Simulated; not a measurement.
**A AgCl/BaO heterostructure: alignment and tunnelling**

Wanted: offsets, T(E) and decay with thickness for AgCl/BaO. The lead is AgCl rock salt(001) and the layer set into it BaO rock salt(001), on a common net of side 3.967 Å (+0.0 % and +0.2 % against typed lattice constants near PBE's). Layer spacings come from each crystal relaxed along the normal on that net, and the joins take the mean spacing. The first steps treat the bulk crystals alone. LDA has lattice constants of its own, so the true strain differs.

Program: an electronic-structure code. Level of theory: LDA DFT, plane waves, PAW files, in the first sound run; inputs show where later runs differ. Results are calculated unless marked as measured.

**1. Set-up**

It takes space group Fm-3m (No. 225, cubic). Conventional cell: a = 5.610 Å, b = 5.610 Å, c = 5.610 Å, α = 90.00°, β = 90.00°, γ = 90.00°. Nearest to Cl lie 6 Ag at 2.80 to 2.81 Å. Ag has 6 Cl at 2.80 to 2.81 Å nearest. Farther neighbours and most contacts between anions are not listed.

**2. Relaxing along the normal, strain 0, crystal AgCl rock salt(001)**

The crystal is held to the common net and relaxed along the normal.

File input.yaml:

```yaml
crystal:
  lattice:
    - [3.967, 0.0, 0.0]
    - [0.0, 3.967, 0.0]
    - [0.0, 0.0, 5.6098703586]
  atoms:
    - { symbol: Cl, position: [0.0, 0.0, 0.0] }
    - { symbol: Ag, position: [0.5, 0.5, 0.0] }
    - { symbol: Cl, position: [0.5, 0.5, 0.5] }
    - { symbol: Ag, position: [0.0, 0.0, 0.5] }
kpoints:
  mp_grid: { grid: [6, 6, 4] }
scf:
  occupations: { method: fixed }
  max_iter: 120
hamiltonian:
  xc: lda
output: {}
relax:
  f_tol: 0.01
  max_steps: 40
  cell: { fix: [a, b, angles] }
```

On the command line:

```
$ dft run input.yaml --threads 8 --pin off --max-ram 20480MiB --backend cpu --events-out ev --progress --plain --runs-dir out
```

Numbers of over 12 decimals in the logs are rounded to 6 here.

Log:

```text
Engine: dft, aarch64-unknown-linux-gnu
Pseudopotentials: kind: paw
Pseudopotential: Cl, paw, valence charge 7, recommended cutoff 420 eV (normal), Cl.paw
Pseudopotential: Ag, paw, valence charge 19, recommended cutoff 420 eV (normal), Ag.paw
Functional definition: SPW92
  exchange = slater_x
  correlation = pw_c
Crystal: 4 atoms, lattice volume = 88.283 Å³
Basis set: ecut = 420 eV, 1715 PW (Γ)
Bands: 32, of which v1, the nominal top of the filled ones, is band 26 counted from 1 (25 counted from 0)
Symmetry: 32 space group operations
Space group: I4/mmm (ITA 139), of the structure as read, at distance tolerance 4.5e-5 Å
k-points: 30 of 144
Non-local potential: Cl, projectors of the file, l = 0: 2, l = 1: 2, l = 2: 2
Non-local potential: Ag, projectors of the file, l = 0: 3, l = 1: 2, l = 2: 2, l = 3: 1
PAW form: soft (Blöchl's): semilocal exchange-correlation on the pseudo side does not see the compensation charge
PAW frozen core: Cl, regenerated for the run's functional, and the local potential with it (the file was generated under x = pbe(κ = 0.804, μ = 0.219515), c = pbe(β = 0.066725))
PAW frozen core: Ag, regenerated for the run's functional, and the local potential with it (the file was generated under x = pbe(κ = 0.804, μ = 0.219515), c = pbe(β = 0.066725))
PAW one-centre angular grid: Cl, 110 points (default); XC on 64 Gauss nodes
PAW one-centre angular grid: Ag, 590 points (default); XC on 64 Gauss nodes
Initial density: superposition of atomic densities (neutral atoms: chi_scale 0, normalization atom), corrected by the library's trained network
Initial wavefunctions: pseudopotential atomic-orbital guess
Functional: x = slater, c = lda
SCF iter   1: F=—  HF=-17005.607859 eV  |F-HF|=—  |Δ(HF+E_count)|=         —  Δρ=1.12e-2  dr2=1.05e-1  ethr=1.77e-3  ⟨swp⟩=4.0  Hψ=2924  notcnv=0  defer=115
preconditioner: auto → Resta (q_TF=auto, 2.498 Å⁻¹)  ε∞=6.9  [insulator: Δε(μ)=0.474 eV  Ē_g=9.790 eV  n_scr=20 (ndim 8)  ℏωp=23.7 eV  f_vac=0.039  ε∞_Penn≈6.9]
SCF iter   2: F=—  HF=-17005.579012 eV  |F-HF|=—  |Δ(HF+E_count)|=   2.88e-2  Δρ=4.38e-3  dr2=1.47e-2  ethr=2.03e-4  ⟨swp⟩=2.3  Hψ=1662  notcnv=0  defer=120
SCF iter   3: F=—  HF=-17005.574628 eV  |F-HF|=—  |Δ(HF+E_count)|=   4.38e-3  Δρ=1.55e-3  dr2=1.69e-3  ethr=2.83e-5  ⟨swp⟩=2.2  Hψ=1399  notcnv=0  defer=90
automatic band count: iteration 3 solves 31 bands in place of 32: the levels show a gap, and the empty bands left out lie too high to hold charge; the band table lists the bands solved (type scf.n_extra_bands for more)
SCF iter   4: F=—  HF=-17005.574205 eV  |F-HF|=—  |Δ(HF+E_count)|=   4.22e-4  Δρ=3.18e-4  dr2=8.40e-5  ethr=3.26e-6  ⟨swp⟩=2.3  Hψ=1375  notcnv=0  defer=71
SCF iter   5: F=—  HF=-17005.574216 eV  |F-HF|=—  |Δ(HF+E_count)|=   1.05e-5  Δρ=8.46e-5  dr2=5.20e-6  ethr=1.62e-7  ⟨swp⟩=1.0  Hψ=903  notcnv=0  defer=27
SCF iter   6: F=—  HF=-17005.574219 eV  |F-HF|=—  |Δ(HF+E_count)|=   3.29e-6  Δρ=1.33e-5  dr2=1.73e-7  ethr=9.99e-9  ⟨swp⟩=1.4  Hψ=924  notcnv=0  defer=27
SCF iter   7: F=-17005.574219 eV  HF=-17005.574219 eV  |F-HF|=3.64e-10  |Δ(HF+E_count)|=   7.40e-8  Δρ=2.61e-6  dr2=3.98e-9  ethr=1.92e-10  ⟨swp⟩=4.0  Hψ=3086  notcnv=0
SCF 1 converged in 7 iterations: F = -17005.574219 eV  dr2 = 3.98e-9
  greatest PAW one-centre occupation: 1.002 electrons in one spin orbital (limit 2), on the Ag atom at site 3 (counted from 0), in its partial waves of l = 0
relax step   1: F+E_penalty+E_count = -17005.57421915 eV  Δ(F+E_penalty+E_count) = +0.000e0 eV  max|allowed force component| = 2.629e-29 eV/Å  Δτ_max = 0.0000 Å  P = -6.746 GPa  Ω = 88.283 Å³  fix = [a, b, alpha, beta, gamma]  reactions: a -6.742, b -6.742 GPa  (7 SCF iters, dr2 threshold 1.00e-7 eV, accepted)
Crystal: 4 atoms, lattice volume = 83.979 Å³
Basis set: ecut = 420 eV, 1625 PW (Γ)
Initial density: handed on by an earlier stage of this run
Initial wavefunctions: those handed on with the density
iter 1 solved again at ethr=8.32e-6 eV; its pass at ethr=3.10e-3 eV (dr2=4.32e-3 eV) is discarded
SCF iter   1: F=—  HF=-17005.730184 eV  |F-HF|=—  |Δ(HF+E_count)|=         —  Δρ=2.30e-3  dr2=3.30e-3  ethr=8.32e-6  ⟨swp⟩=2.1  Hψ=4640  notcnv=0  defer=60
automatic band count: iteration 1 solves 30 bands in place of 32: the levels show a gap, and the empty bands left out lie too high to hold charge; the band table lists the bands solved (type scf.n_extra_bands for more)
preconditioner: auto → Resta (q_TF=auto, 2.519 Å⁻¹)  ε∞=8.0  [insulator: Δε(μ)=0.485 eV  Ē_g=9.182 eV  n_scr=20 (ndim 8)  ℏωp=24.3 eV  f_vac=0.024  ε∞_Penn≈8.0]
SCF iter   2: F=—  HF=-17005.729204 eV  |F-HF|=—  |Δ(HF+E_count)|=   9.80e-4  Δρ=1.25e-3  dr2=9.09e-4  ethr=6.34e-6  ⟨swp⟩=2.2  Hψ=1154  notcnv=0  defer=58
SCF iter   3: F=—  HF=-17005.728852 eV  |F-HF|=—  |Δ(HF+E_count)|=   3.51e-4  Δρ=2.01e-4  dr2=4.90e-5  ethr=1.75e-6  ⟨swp⟩=2.5  Hψ=1533  notcnv=0  defer=43
SCF iter   4: F=—  HF=-17005.728846 eV  |F-HF|=—  |Δ(HF+E_count)|=   6.02e-6  Δρ=9.35e-5  dr2=5.09e-6  ethr=9.42e-8  ⟨swp⟩=2.4  Hψ=1538  notcnv=0
SCF iter   5: F=-17005.728846 eV  HF=-17005.728846 eV  |F-HF|=1.36e-8  |Δ(HF+E_count)|=   2.87e-7  Δρ=2.01e-5  dr2=3.49e-7  ethr=7.69e-10  ⟨swp⟩=2.2  Hψ=3513  notcnv=0
SCF 2 converged in 5 iterations: F = -17005.728846 eV  dr2 = 3.49e-7
relax step   2: F+E_penalty+E_count = -17005.72884611 eV  Δ(F+E_penalty+E_count) = -1.546e-1 eV  max|allowed force component| = 2.569e-29 eV/Å  Δτ_max = 0.0000 Å  P = -4.706 GPa  Ω = 83.979 Å³  energy of the carried Pulay correction = +3.494e-4 eV  fix = [a, b, alpha, beta, gamma]  reactions: a -4.882, b -4.882 GPa  (5 SCF iters, dr2 threshold 4.00e-7 eV, accepted)
Crystal: 4 atoms, lattice volume = 79.675 Å³
Basis set: ecut = 420 eV, 1577 PW (Γ)
iter 1 solved again at ethr=6.77e-6 eV; its pass at ethr=3.10e-3 eV (dr2=3.52e-3 eV) is discarded
SCF iter   1: F=—  HF=-17005.782004 eV  |F-HF|=—  |Δ(HF+E_count)|=         —  Δρ=2.49e-3  dr2=2.51e-3  ethr=6.77e-6  ⟨swp⟩=2.0  Hψ=4632  notcnv=0  defer=60
automatic band count: iteration 1 solves 30 bands in place of 32: the levels show a gap, and the empty bands left out lie too high to hold charge; the band table lists the bands solved (type scf.n_extra_bands for more)
preconditioner: auto → Resta (q_TF=auto, 2.541 Å⁻¹)  ε∞=7.9  [insulator: Δε(μ)=0.413 eV  Ē_g=9.488 eV  n_scr=20 (ndim 8)  ℏωp=25.0 eV  f_vac=0.018  ε∞_Penn≈7.9]
SCF iter   2: F=—  HF=-17005.781278 eV  |F-HF|=—  |Δ(HF+E_count)|=   7.26e-4  Δρ=1.28e-3  dr2=7.77e-4  ethr=4.83e-6  ⟨swp⟩=1.0  Hψ=900  notcnv=0  defer=56
SCF iter   3: F=—  HF=-17005.780992 eV  |F-HF|=—  |Δ(HF+E_count)|=   2.86e-4  Δρ=3.19e-4  dr2=5.11e-5  ethr=1.49e-6  ⟨swp⟩=2.0  Hψ=1485  notcnv=0  defer=35
SCF iter   4: F=—  HF=-17005.780989 eV  |F-HF|=—  |Δ(HF+E_count)|=   3.26e-6  Δρ=7.89e-5  dr2=5.18e-6  ethr=9.82e-8  ⟨swp⟩=2.0  Hψ=1620  notcnv=0
SCF iter   5: F=-17005.780989 eV  HF=-17005.780989 eV  |F-HF|=1.84e-9  |Δ(HF+E_count)|=   6.14e-8  Δρ=1.62e-5  dr2=1.89e-7  ethr=7.69e-10  ⟨swp⟩=2.3  Hψ=3532  notcnv=0
SCF 3 converged in 5 iterations: F = -17005.780989 eV  dr2 = 1.89e-7
relax step   3: F+E_penalty+E_count = -17005.78098870 eV  Δ(F+E_penalty+E_count) = -5.214e-2 eV  max|allowed force component| = 3.146e-29 eV/Å  Δτ_max = 0.0000 Å  P = -1.103 GPa  Ω = 79.675 Å³  energy of the carried Pulay correction = +7.168e-4 eV  fix = [a, b, alpha, beta, gamma]  reactions: a -2.254, b -2.254 GPa  (5 SCF iters, dr2 threshold 4.00e-7 eV, accepted)
[...]
relax step   4: F+E_penalty+E_count = -17005.78346322 eV  Δ(F+E_penalty+E_count) = -2.475e-3 eV  max|allowed force component| = 2.025e-28 eV/Å  Δτ_max = 0.0000 Å  P = -1.839 GPa  Ω = 80.382 Å³  energy of the carried Pulay correction = +6.551e-4 eV  fix = [a, b, alpha, beta, gamma]  reactions: a -2.747, b -2.747 GPa  (4 SCF iters, dr2 threshold 4.00e-7 eV, accepted)
Initial wavefunctions: pseudopotential atomic-orbital guess (no wavefunctions were taken with the density)
iter 1 solved again at ethr=5.90e-8 eV; its pass at ethr=3.10e-3 eV (dr2=3.07e-5 eV) is discarded
SCF iter   1: F=—  HF=-17005.782675 eV  |F-HF|=—  |Δ(HF+E_count)|=         —  Δρ=1.52e-4  dr2=2.15e-6  ethr=5.90e-8  ⟨swp⟩=3.0  Hψ=5496  notcnv=0  defer=120
preconditioner: auto → Resta (q_TF=auto, 2.537 Å⁻¹)  ε∞=6.8  [insulator: Δε(μ)=0.422 eV  Ē_g=10.338 eV  n_scr=20 (ndim 8)  ℏωp=24.9 eV  f_vac=0.019  ε∞_Penn≈6.8]
SCF iter   2: F=—  HF=-17005.782663 eV  |F-HF|=—  |Δ(HF+E_count)|=   1.20e-5  Δρ=7.75e-5  dr2=7.83e-7  ethr=4.13e-9  ⟨swp⟩=2.1  Hψ=1640  notcnv=0  defer=88
SCF iter   3: F=—  HF=-17005.782664 eV  |F-HF|=—  |Δ(HF+E_count)|=   2.36e-7  Δρ=1.71e-5  dr2=4.53e-8  ethr=1.50e-9  ⟨swp⟩=2.3  Hψ=1293  notcnv=0  defer=88
SCF iter   4: F=—  HF=-17005.782664 eV  |F-HF|=—  |Δ(HF+E_count)|=   5.21e-9  Δρ=2.21e-6  dr2=3.39e-9  ethr=8.71e-11  ⟨swp⟩=2.0  Hψ=1558  notcnv=0  defer=88
SCF iter   5: F=—  HF=-17005.782664 eV  |F-HF|=—  |Δ(HF+E_count)|=  8.44e-10  Δρ=4.00e-7  dr2=1.44e-10  ethr=6.52e-12  ⟨swp⟩=2.9  Hψ=1687  notcnv=0  defer=88
SCF iter   6: F=-17005.782664 eV  HF=-17005.782664 eV  |F-HF|=3.64e-12  |Δ(HF+E_count)|=  2.91e-11  Δρ=6.44e-8  dr2=2.70e-12  ethr=1.00e-12  ⟨swp⟩=4.0  Hψ=3118  notcnv=0
SCF 5 converged in 6 iterations: F = -17005.782664 eV  dr2 = 2.70e-12
relax step   5: F+E_penalty+E_count = -17005.78266358 eV  Δ(F+E_penalty+E_count) = +7.996e-4 eV  max|allowed force component| = 2.288e-28 eV/Å  Δτ_max = 0.0000 Å  P = -1.837 GPa  Ω = 80.382 Å³  fix = [a, b, alpha, beta, gamma]  reactions: a -2.744, b -2.744 GPa  stress off target by 2.16e-2 GPa on what of the cell is left free  SCF on the basis re-selected at this cell (its energy is not comparable with the rows above)  (6 SCF iters)
basis re-selected at this cell: Δ(F+E_penalty+E_count) = +7.996e-4 eV, ΔP = +0.002 GPa vs the last step (what re-selecting the basis moved, of the pressure what is left beyond the Pulay correction that the steps carried, after the strain that the cell walked since its last selection, with what the two solves' SCF thresholds leave and, on support functions, any second-order correction that the steps lacked; it is no measure of the basis error at this ecutwfc). The dense FFT grid was sized anew with the basis: this SCF ran on 27×27×36 points, the steps before it on 27×27×40, so part of this shift can come from that change (see relax.cell in the input reference). [rest of the remark cut]
SCF converged after 6 iterations
Free energy (F): -17005.782664 eV
Harris-Foulkes:  -17005.782664 eV  (|F-HF|=3.64e-12)
Internal energy: -17005.782664 eV  (E = F + TS)
E sigma→0 (E₀):  -17005.782664 eV
Fermi energy:    9.111631 eV
--- Per-component energies (eV) ---
  E_band       = -694.086747
  E_kinetic    = 1379.109404
  E_local      = -6267.814909  (includes V_loc(G=0)·N_el)
  E_nonlocal   = 241.212606
  E_hartree    = 2746.632396
  E_xc         = -575.523982
  E_vxc        = -707.336503  (∫ρ·V_xc dr)
  E_paw        = -8797.462748  (= ΣΔE_a)
  E_vpaw       = -832.522908  (= ΣTr[D̂ρ^β])
  E_aug_tail   = 0.000716  (compensation charges beyond the density's cutoff)
  E_ewald      = -5733.766747
  E_core_change = 1.830598  (= ΣΔE_core)
  E_smearing   = -0.000000  (= −TS)
  E_closure    = -0.000000  (closes the sum)
  Σ components = -17005.782664   (vs F -17005.782664, Δ=0.00e0)
--- Forces (eV/Å), atoms counted from 1 ---
  atom   1  Cl    -0.00000000    -0.00000000     0.00000000
  atom   2  Ag    -0.00000000    -0.00000000    -0.00000000
  atom   3  Cl     0.00000000    -0.00000000     0.00000000
  atom   4  Ag    -0.00000000    -0.00000000    -0.00000000
  max |Σ_I F_I| component: 8.80e-28 eV/Å
--- Stress (GPa, compression-positive) ---
       -2.744252       0.000000      -0.000000
        0.000000      -2.744252       0.000000
       -0.000000       0.000000      -0.021553
  P = ⅓ Tr σ = -1.8367 GPa (-18.367 kbar)
--- Relaxed structure (4 steps of the walk, 4 accepted, 1 SCFs on fresh bases) ---
  F+E_penalty+E_count = -17005.78266358 eV   max|allowed force component| = 2.288e-28 eV/Å   (the final SCF, on the basis selected at the relaxed cell)
  cell:  # Å, volume = 80.3824 Å³
    - [3.967, 0, 0.0]
    - [0, 3.967, 0.0]
    - [0.0, 0.0, 5.107832]
  atoms:
    - { symbol: Cl, position: [0, 0, 0.0] }
    - { symbol: Ag, position: [0.500000, 0.500000, 0.0] }
    - { symbol: Cl, position: [0.500000, 0.500000, 0.500000] }
    - { symbol: Ag, position: [0, 0, 0.500000] }
```

The job ended after 2 s (8 threads of Arm Neoverse V2, shared host; peak memory 0.47 GiB).

The steps of the relaxation:

| step | energy less that of the first step (eV) | largest force component (eV/Å) | pressure (GPa) | volume (Å³) |
| --- | --- | --- | --- | --- |
| 1 | 0.0000 | 0.0000 | -6.75 | 88.28 |
| 2 | -0.1546 | 0.0000 | -4.71 | 83.98 |
| 3 | -0.2068 | 0.0000 | -1.10 | 79.68 |
| 4 | -0.2092 | 0.0000 | -1.84 | 80.38 |
| 5* | -0.2084 | 0.0000 | -1.84 | 80.38 |

Relaxation steps marked * repeat the geometry before them on a plane-wave basis chosen anew for their cell, so energy and pressure can jump there.

The run keeps the 32 symmetry operations that it works with, so distortions that break them were not tested.

| cell as run | before | after | change |
| --- | --- | --- | --- |
| a (Å) | 3.967 | 3.967 | +0.0 % |
| b (Å) | 3.967 | 3.967 | +0.0 % |
| c (Å) | 5.610 | 5.108 | -8.9 % |
| volume (Å³/atom) | 22.07 | 20.10 | -8.9 % |

The relaxed structure:

```cif
data_structure
_symmetry_space_group_name_H-M 'P 1'
_symmetry_Int_Tables_number 1
_cell_length_a 3.9670
_cell_length_b 3.9670
_cell_length_c 5.1078
_cell_angle_alpha 90.000
_cell_angle_beta 90.000
_cell_angle_gamma 90.000
_cell_volume 80.38
loop_
_atom_site_label
_atom_site_type_symbol
_atom_site_fract_x
_atom_site_fract_y
_atom_site_fract_z
_atom_site_occupancy
Cl1 Cl 0.00000 0.00000 0.00000 1
Ag2 Ag 0.50000 0.50000 0.00000 1
Cl3 Cl 0.50000 0.50000 0.50000 1
Ag4 Ag 0.00000 0.00000 0.50000 1
```

Numbers from this step:

```
free energy  : -17005.7827 eV
Fermi energy : 9.112 eV
pressure     : -1.837 GPa
```

The cell shrank by 8.9 % in volume.

**3. Band edges, strain 0, crystal AgCl rock salt(001)**

The band edges of this cell are searched, off the mesh as well.

File input.yaml:

```yaml
crystal:
  lattice:
    - [3.967, 0.0, 0.0]
    - [0.0, 3.967, 0.0]
    - [0.0, 0.0, 5.1078315573]
  atoms:
    - { symbol: Cl, position: [0.0, 0.0, 0.0] }
    - { symbol: Ag, position: [0.5, 0.5, 0.0] }
    - { symbol: Cl, position: [0.5, 0.5, 0.5] }
    - { symbol: Ag, position: [0.0, 0.0, 0.5] }
kpoints:
  mp_grid: { grid: [6, 6, 6] }
  band_path: { path: [VBM, CBM], npoints: 24 }
scf:
  occupations: { method: fixed }
  max_iter: 120
hamiltonian:
  xc: lda
output:
  eigenvalues: true
checkpoint:
  write: AgCl.run
  compress: false
  write_wavefunctions: false
```

Log:

```text
[...]
Crystal: 4 atoms, lattice volume = 80.382 Å³
Basis set: ecut = 420 eV, 1593 PW (Γ)
Bands: 32, of which v1, the nominal top of the filled ones, is band 26 counted from 1 (25 counted from 0)
Symmetry: 32 space group operations
[...]
k-points: 40 of 216
[...]
SCF iter   1: F=—  HF=-17005.815465 eV  |F-HF|=—  |Δ(HF+E_count)|=         —  Δρ=1.20e-2  dr2=1.03e-1  ethr=1.77e-3  ⟨swp⟩=4.3  Hψ=4017  notcnv=0  defer=149
[...]
SCF iter   7: F=-17005.782816 eV  HF=-17005.782816 eV  |F-HF|=1.33e-9  |Δ(HF+E_count)|=   3.78e-8  Δρ=2.84e-6  dr2=4.08e-9  ethr=1.92e-10  ⟨swp⟩=7.5  Hψ=4397  notcnv=0
SCF 1 converged in 7 iterations: F = -17005.782816 eV  dr2 = 4.08e-9
[...]
NSCF: frozen V_eff on 40 k-points
[...]
SCF converged after 7 iterations
Free energy (F): -17005.782816 eV
[...]
Internal energy: -17005.782816 eV  (E = F + TS)
E sigma→0 (E₀):  -17005.782816 eV
Fermi energy:    9.111552 eV
[...]
--- Band table (eV; the first three rows and the last of 40) ---
  k-point 0: bands = [... 22 lower, 6.4053, 6.5745, 6.5745, 6.7631, 9.5332, 10.7988, 16.1508, 17.9970, ... 2 higher]
  k-point 1: bands = [... 22 lower, 6.7116, 6.7116, 6.7565, 7.0492, 10.2258, 11.1661, 16.2399, 17.6710, ... 2 higher]
  k-point 2: bands = [... 22 lower, 6.9969, 6.9969, 7.1285, 7.3495, 11.7453, 12.2286, 16.5164, 16.8220, ... 2 higher]
  k-point 39: bands = [... 22 lower, 6.8435, 6.8435, 7.5696, 7.5696, 13.7076, 13.7076, 16.1475, 16.1475, ... 2 higher]
```

Wall time 1.8 s (8 threads); peak memory 0.44 GiB.

Reading the cycles: dr2 is the Hartree energy of the density residual (eV), the measure of convergence; HF is the Harris–Foulkes estimate of the energy, which meets the free energy F at convergence.

This step gave:

- free energy: -17005.7828 eV
- gap on the k-mesh: 0.4217 eV
- gap on path: 0.4217 eV, by band count; negative where bands overlap
- edge places on path: 0, 1.003 1/A along the path

Electronic bands along the path, in eV, zero at the Fermi level (highest filled level under fixed occupations); v1 is the highest filled band, c1 the lowest empty one:

| point | v4 | v3 | v2 | v1 | c1 | c2 | c3 | c4 |
| --- | --- | --- | --- | --- | --- | --- | --- | --- |
| VBM | -0.56 | -0.56 | 0.00 | 0.00 | 3.49 | 3.49 | 6.51 | 6.51 |
| halfway | -1.54 | -1.32 | -1.31 | -1.08 | 2.59 | 3.45 | 6.02 | 7.14 |
| CBM | -2.71 | -2.54 | -2.54 | -2.35 | 0.42 | 1.69 | 7.04 | 8.89 |

The searched edges give 0.422 eV, as on the mesh.

[end of part 1 of 5]

[Logs are printed without paths, hosts, clocks, repeated set-up lines and the standing remarks that a program may print on its own settings, such as how far it seeks lower states.]

[Hosts, paths, dates, database ids (printed as entryN), source tags and the programs' standing remarks are cut or masked in the printed files.]
